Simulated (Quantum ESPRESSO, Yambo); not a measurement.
# CF (chair-type functionalised monolayer): G0W0 on several meshes in Yambo, part 2 of 2

Aim: the GW shift of CF (chair-type functionalised monolayer) against the k mesh.

Quantum ESPRESSO 7.5 and Yambo 5.3.0; PBE and many-body steps on it, plane waves. Known limits of the many-body steps: not at the basis limit.

So far. Step 4 (9×9×1): The gap on the mesh goes from 3.20 eV to 6.94 eV, a correction of +3.74 eV. Step 5 (Empty states on the mesh, 6×6×1 mesh, 65 bands): On this mesh the gap is 3.199 eV.

### 7. 6×6×1

This step: G0W0 on PBE, plane waves, norm-conserving pseudopotentials.

Contents of gw14.in:

```
HF_and_locXC
gw0
dyson
ppa
em1d
rim_cut
rim_w
RandQpts= 3000000
RandGvec= 100 RL
CUTGeo= "slab z"
RandGvecW= 1 RL
EXXRLvcs= 74 Ry
VXCRLvcs= 296 Ry
Chimod= "HARTREE"
% BndsRnXp
 1 | 65 |
%
NGsBlkXp= 9.5 Ry
% LongDrXp
 1 | 1 | 0 |
%
% GbndRnge
 1 | 65 |
%
DysSolver= "n"
ExtendOut
PPAPntXp= 27.21138 eV
% QPkrange
 1 | 1 | 10 | 13 |
%
```

On the command line:

```console
$ OMP_NUM_THREADS=1 mpirun -n 4 yambo -F gw14.in -J gw14 -C gw14 > gw14.log
```

The program printed:

```text
 Yambo, version 5.3.0

 [02] CORE Variables Setup
 =========================

  [... cell, symmetries and grids as in the set-up ...]

  [02.05] Energies & Occupations
  ==============================

  [X] === General ===
  [X] Electronic Temperature                        :  0.000000  0.000000 [eV K]
  [X] Bosonic    Temperature                        :  0.000000  0.000000 [eV K]
  [X] Finite Temperature mode                       : no
  [X] El. density                                   :  0.24931E+24 [cm-3]
  [X] Fermi Level                                   : -2.898975 [eV]

  [X] === Gaps and Widths ===
  [X] Conduction Band Min                           :  3.199347 [eV]
  [X] Valence Band Max                              :  0.000000 [eV]
  [X] Filled Bands                                  :  11
  [X] Empty Bands                                   :   12   65
  [X] Direct Gap                                    :  3.199347 [eV]
  [X] Direct Gap localized at k                     :  1
  [X] Indirect Gap                                  :  3.199347 [eV]
  [X] Indirect Gap between kpts                     :  1  1
  [X] Last valence band width                       :  2.952158 [eV]
  [X] 1st conduction band width                     :  5.716016 [eV]

 [03] Transferred momenta grid and indexing
 ==========================================

 IBZ Q-points                                      :   7
 BZ  Q-points                                      :   36

 K/Q-points units:
 rlu = crystal or reduced units; cc = cartesian coordinates; iku = interal k-units

 Q [1]          [rlu]:  0.000000  0.000000  0.000000
 Q [2]          [rlu]: -0.67763E-17  0.16667       0.0000
 Q [3]          [rlu]: -0.13553E-16  0.33333       0.0000
[...]
q_min[ 1 ]:  0.16667      0.57844E-11   0.0000     [rlu]
   0.166667  0.083333  0.000000 [iku]
  q_min[ 2 ]:  0.13096E-10  0.16667       0.0000     [rlu]
   0.27863E-10  0.16667       0.0000     [iku]
  G-vectors :  1
  G-vectors loaded:  17
  Number of interpolated frequencies:  2

  Evaluating coefficients q = 0
  Evaluating coefficients q = 0

  [09.02] RIM-W integrals
  =======================

  8 x (sBL volume)        :  0.092566 [a.u.]
  sBZ random points       :  3000000
  Points outside the sBZ  :  24000829
  RL volume               :  0.416547 [a.u.]
  Integrated volume       :  0.416533 [a.u.]

  [09.03] RIM integrals
  =====================

  Comparison between head Wc = W - v averages: < Wc > [au] RIM-W/RIM

   < -Wc [Q = 1] > 0.195549E-1 0.973839E-5 * < -Wc [Q = 2] > 0.003096 0.002895
   < -Wc [Q = 3] > 0.519526E-3 0.508016E-3 * < -Wc [Q = 4] > 0.174894E-3 0.172966E-3
   < -Wc [Q = 5] > 0.762235E-3 0.742029E-3 * < -Wc [Q = 6] > 0.249834E-3 0.247113E-3
   < -Wc [Q = 7] > 0.119509E-3 0.118957E-3

  Comparison between head Wc = W - v averages: < Wc > [au] RIM-W/RIM

   < -Wc [G = 1,G`=0] > 0.195549E-1 0.973839E-5

 [10] G0W0 (W PPA)
 =================

 [  GW  ] Bands range     :    1   65
 [GW/PPA] G damping       :  0.100000 [eV]

 QP @ state[ 1 ] K range:  1  1
 QP @ state[ 1 ] b range:  10  13

  Sc/G bands                                       :    1   65
  Sc/G damping                                     :  0.100000 ev
  Sc bands terminator                              : no
  Sx RL components                                 :   6461

  QP @ state[ 1 ] K range                          :  1  1
  QP @ state[ 1 ] b range                          :  10  13
  GF energies kind                                 : Perdew, Burke & Ernzerhof(X)+Perdew, Burke & Ernzerhof(C)
  GF WF`s kind                                     : Perdew, Burke & Ernzerhof(X)+Perdew, Burke & Ernzerhof(C)
  Xs energies kind                                 : Perdew, Burke & Ernzerhof(X)+Perdew, Burke & Ernzerhof(C)
  Xs WF`s kind                                     : Perdew, Burke & Ernzerhof(X)+Perdew, Burke & Ernzerhof(C)

 [14] Game Over & Game summary
```

Numbers from this step:

- G0W0 gap on the points computed: 7.389 eV
- starting gap on the mesh: 3.199 eV
- k of the valence top: 0, 0, 0
- k of the conduction bottom: 0, 0, 0
- least direct G0W0 gap on the computed points: 7.389 eV
- Z at the valence top: 0.8451
- Z at the conduction bottom: 0.8656

Against G0W0 in Yambo (9×9×1 mesh, 65 bands, screening to 129.3 eV, Godby-Needs plasmon pole), the gap moves by +0.447 eV.

### 8. Empty states on the mesh, 12×12×1 mesh, 65 bands

This step: Quantum ESPRESSO 7.5; DFT, PBE, plane waves, norm-conserving pseudopotentials.

Contents of pw.in:

```
&control
  calculation = 'nscf'
  prefix = 'x'
  outdir = 'o'
  pseudo_dir = 'pseudo'
/
&system
  ibrav = 0
  nat = 4
  ntyp = 2
  ecutwfc = 74.0
  nbnd = 65
  force_symmorphic = .true.
/
&electrons
  conv_thr = 1e-9
  electron_maxstep = 80
  diago_full_acc = .true.
  diago_thr_init = 5e-6
/
ATOMIC_SPECIES
  C 12.011 C.upf
  F 18.998 F.upf
CELL_PARAMETERS angstrom
  2.6063234569 -0.0000000002 0.0000000000
  -1.3031617282 2.2571423242 0.0000000000
  0.0000000000 0.0000000000 15.0000000000
ATOMIC_POSITIONS crystal
  C 0.3333333333 0.6666666667 0.5163895767
  C 0.6666666667 0.3333333333 0.4836104233
  F 0.3333333333 0.6666666667 0.6078486661
  F 0.6666666667 0.3333333333 0.3921513339
K_POINTS automatic
  12 12 1 0 0 0
```

On the command line:

```console
$ OMP_NUM_THREADS=1 mpirun -n 4 pw.x -nk 4 -in pw.in > pw.out
```

The program printed:

```text
[banner, memory and clock lines left out]
Program PWSCF v.7.5 starts

     Atomic positions and unit cell read from directory:
     o/x.save/

     Message from routine setup:
     using ibrav=0 with symmetry is DISCOURAGED, use correct ibrav instead

     G-vector sticks info

     bravais-lattice index     =            0
     lattice parameter (alat)  =       4.9252  a.u.
     unit-cell volume          =     595.4909 (a.u.)^3
     number of atoms/cell      =            4
     number of atomic types    =            2
     number of electrons       =        22.00
[...]
5.9598   7.5640   8.7883   9.4543  11.1383  11.8398  12.2513  14.7651
[...]
38.2404

          k = 0.0000 0.0962 0.0000 (  6419 PWs)   bands (ev):

[...]
39.2310

          k = 0.0000 0.1925 0.0000 (  6400 PWs)   bands (ev):

[...]
33.1768  34.0580  34.4307  34.4505  35.5964  35.7231  35.8926  36.3091
    37.1187  37.8211  38.3028  38.7835  38.9215  39.5351  39.6929  39.9108
    40.2750

          k = 0.0000 0.2887 0.0000 (  6382 PWs)   bands (ev):

     [... further k-points ...]

     highest occupied, lowest unoccupied level (ev):    -2.8990    0.3004

     XML data file, pseudopotentials, collected wavefunctions
```

The job ended after 17 s (4 MPI ranks; peak memory 0.36 GiB).

This step gave:

- gap: 3.199 eV
- k of the valence top: 0, 0, 0
- k of the conduction bottom: 0, 0, 0
- least direct gap: 3.199 eV
- k points computed: 19
- lowest point of the top converged band, above the valence top: 41.14 eV

On this mesh the gap is 3.199 eV.

### 9. Conversion and set-up

This step: Yambo 5.3.0; conversion and set-up on PBE, plane waves, norm-conserving pseudopotentials.

On the command line:

```console
$ (cd o/x.save; p2y > p2y.log; mv SAVE ../..); yambo > setup.log
```

The program printed:

```text
 Yambo, version 5.3.0

 [02] CORE Variables Setup
 =========================

  [02.01] Unit cells
  ==================

  Cell kind             :  HCP
  Atoms in the cell     :  C  F
  number of C  atoms    :  2
  number of F  atoms    :  2

  List of atomic masses
  Mass of C     :  12.01100
  Mass of F     :  18.99800

  List of atomic coordinates    : [cc]
  C1       :  0.68692E-10   2.8436       14.638      order 1
  C2       :   2.46262   1.42179  13.70837  order 2
  F1       :  0.68692E-10   2.8436       17.230      order 3
[...]
rlu = crystal or reduced units; cc = cartesian coordinates; iku = interal k-units

 Q [ 1]         [rlu]:  0.000000  0.000000  0.000000
 Q [ 2]         [rlu]: -0.33881E-17  0.83333E-01   0.0000
 Q [ 3]         [rlu]: -0.67763E-17  0.16667       0.0000
[...]
Q [ 8]         [rlu]:  0.083333  0.083333  0.000000
 Q [ 9]         [rlu]:  0.083333  0.166667  0.000000
 Q [10]         [rlu]:  0.083333  0.250000  0.000000
     [... 7 further rows ...]
 Q [18]         [rlu]:  0.250000  0.333333  0.000000
 Q [19]         [rlu]:  0.333333  0.333333  0.000000

  [03.01] X indexes
  =================

   [03.01.01] Sigma indexes
   ========================

 [06] Game Over & Game summary
```

### 10. 12×12×1

This step: G0W0 on PBE, plane waves, norm-conserving pseudopotentials.

gw15.in is the same as gw14.in of step 7.

On the command line:

```console
$ OMP_NUM_THREADS=1 mpirun -n 4 yambo -F gw15.in -J gw15 -C gw15 > gw15.log
```

The program printed:

```text
 Yambo, version 5.3.0

 [02] CORE Variables Setup
 =========================

  [... cell, symmetries and grids as in the set-up ...]

  [02.05] Energies & Occupations
  ==============================

  [X] === General ===
  [X] Electronic Temperature                        :  0.000000  0.000000 [eV K]
  [X] Bosonic    Temperature                        :  0.000000  0.000000 [eV K]
  [X] Finite Temperature mode                       : no
  [X] El. density                                   :  0.24931E+24 [cm-3]
[...]
Sc bands terminator                              : no
  Sx RL components                                 :   6461

  QP @ state[ 1 ] K range                          :  1  1
  QP @ state[ 1 ] b range                          :  10  13
  GF energies kind                                 : Perdew, Burke & Ernzerhof(X)+Perdew, Burke & Ernzerhof(C)
  GF WF`s kind                                     : Perdew, Burke & Ernzerhof(X)+Perdew, Burke & Ernzerhof(C)
  Xs energies kind                                 : Perdew, Burke & Ernzerhof(X)+Perdew, Burke & Ernzerhof(C)
  Xs WF`s kind                                     : Perdew, Burke & Ernzerhof(X)+Perdew, Burke & Ernzerhof(C)

 [14] Game Over & Game summary
```

Numbers from this step:

```yaml
g0w0_gap_on_the_points_computed: 7.048 eV
starting_gap_on_the_mesh: 3.199 eV
k_of_the_valence_top: 0, 0, 0
k_of_the_conduction_bottom: 0, 0, 0
least_direct_g0w0_gap_on_the_computed_points: 7.048 eV
```

Against G0W0 in Yambo (9×9×1 mesh, 65 bands, screening to 129.3 eV, Godby-Needs plasmon pole), the gap moves by +0.107 eV.

### 11. Side by side

| run | mesh | bands | screening cutoff (eV) | DFT gap (eV) | gap on the mesh (eV) | direct (eV) |
| --- | --- | --- | --- | --- | --- | --- |
| 9×9×1 | 9×9×1 | 65 | 129.3 | 3.199 | 6.942 | 6.942 |
| 6×6×1 | 6×6×1 | 65 | 129.3 | 3.199 | 7.389 | 7.389 |
| 12×12×1 | 12×12×1 | 65 | 129.3 | 3.199 | 7.048 | 7.048 |

### 12. Outcome

```yaml
9x9x1: 6.942 eV
6x6x1: 7.389 eV
12x12x1: 7.048 eV
known_limits: not at the basis limit
```

6×6×1: +0.447 eV against 9×9×1. 12×12×1: +0.107 eV against 9×9×1. Bands and cutoff are finite, so the gap is not at the basis limit. The miss can reach some tenths of an eV and take either sign; the mesh is an error of its own. In the G0W0 runs levels were corrected at 1 k point alone, so a gap called «on the mesh» is the least over those, and an edge elsewhere would be missed.

[Paths, hosts, dates, memory and timing lines, banners, echoed tables and standing remarks are left out of the program output.]

[Logs are printed without paths, hosts, clocks, repeated set-up lines and the standing remarks that a program may print on its own settings, such as how far it seeks lower states.]

[Runs of the session that timed out or met a known fault of the program may be left out.]

[Hosts, paths, dates, database ids (printed as entryN), source tags and the programs' standing remarks are cut or masked in the printed files.]
